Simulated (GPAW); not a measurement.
Some values are withheld and marked by numbers in brackets.

### Screening of a field by 2H-VSeTe monolayer

The cell holds 3 atoms: 1 Te, 1 V and 1 Se. Its edges and angles: a = 3.474 Å, b = 3.474 Å, c = 21.339 Å, α = 90.0°, β = 90.0°, γ = 120.0°. Vacuum lies along c.

```xyz
3
Lattice="3.4742 0.0000 0.0000 -1.7371 3.0088 0.0000 0.0000 0.0000 21.3387" Properties=species:S:1:pos:R:3
Te    0.0000    2.0059    9.0000
V     0.0000    0.0000   10.8390
Se    0.0000    2.0059   12.3387
```

* method: GPAW, PAW setups; slab in vacuum (and 2 further levels or steps)
* program: GPAW 26.7.0
* settings of one run: mode pw, cutoff 400 eV, PBE, k mesh (9, 9), fermi-dirac smearing, smearing width 0.05 eV, nbands 160, dipole on, probe 6.8 Å, vac 9 Å, collinear spin, starting moments 0 1 0 μB
* cost: 10 runs, 28 min in all on 1 thread of Intel Xeon at 2.60GHz (Ice Lake), shared host (the runs of this entry)
* notes: The relaxation of atoms and cell ran in a fully periodic cell without the dipole layer, so the atoms of this polar layer felt a small spurious field. One magnetic start was tried; another order may lie lower. The layer’s cell and atoms come from the relaxation; spin-orbit coupling and temperature are left out.
* work function, upper and lower face: 5.312 and 4.835 eV
* dipole along the normal: -0.0277 e Å
* induced dipole per field: [1]
* out-of-plane polarisability per area, α/(ε0 A): 5.85 Å

Fill in the bracketed values.

[1] induced dipole per field (2H-VSeTe monolayer): 0.338 e Å per V/Å. The field induces 0.338 e Å per V/Å, a polarisable thickness α/(ε0 A) of 5.85 Å beside 3.34 Å between the outermost nuclei. A perfect conductor would give the distance between its two image planes; a dielectric of thickness t gives t(1 - 1/ε).

[Logs are printed without paths, hosts, clocks, repeated set-up lines and the standing remarks that a program may print on its own settings, such as how far it seeks lower states.]

[Hosts, paths, dates, database ids (printed as entryN), source tags and the programs' standing remarks are cut or masked in the printed files.]
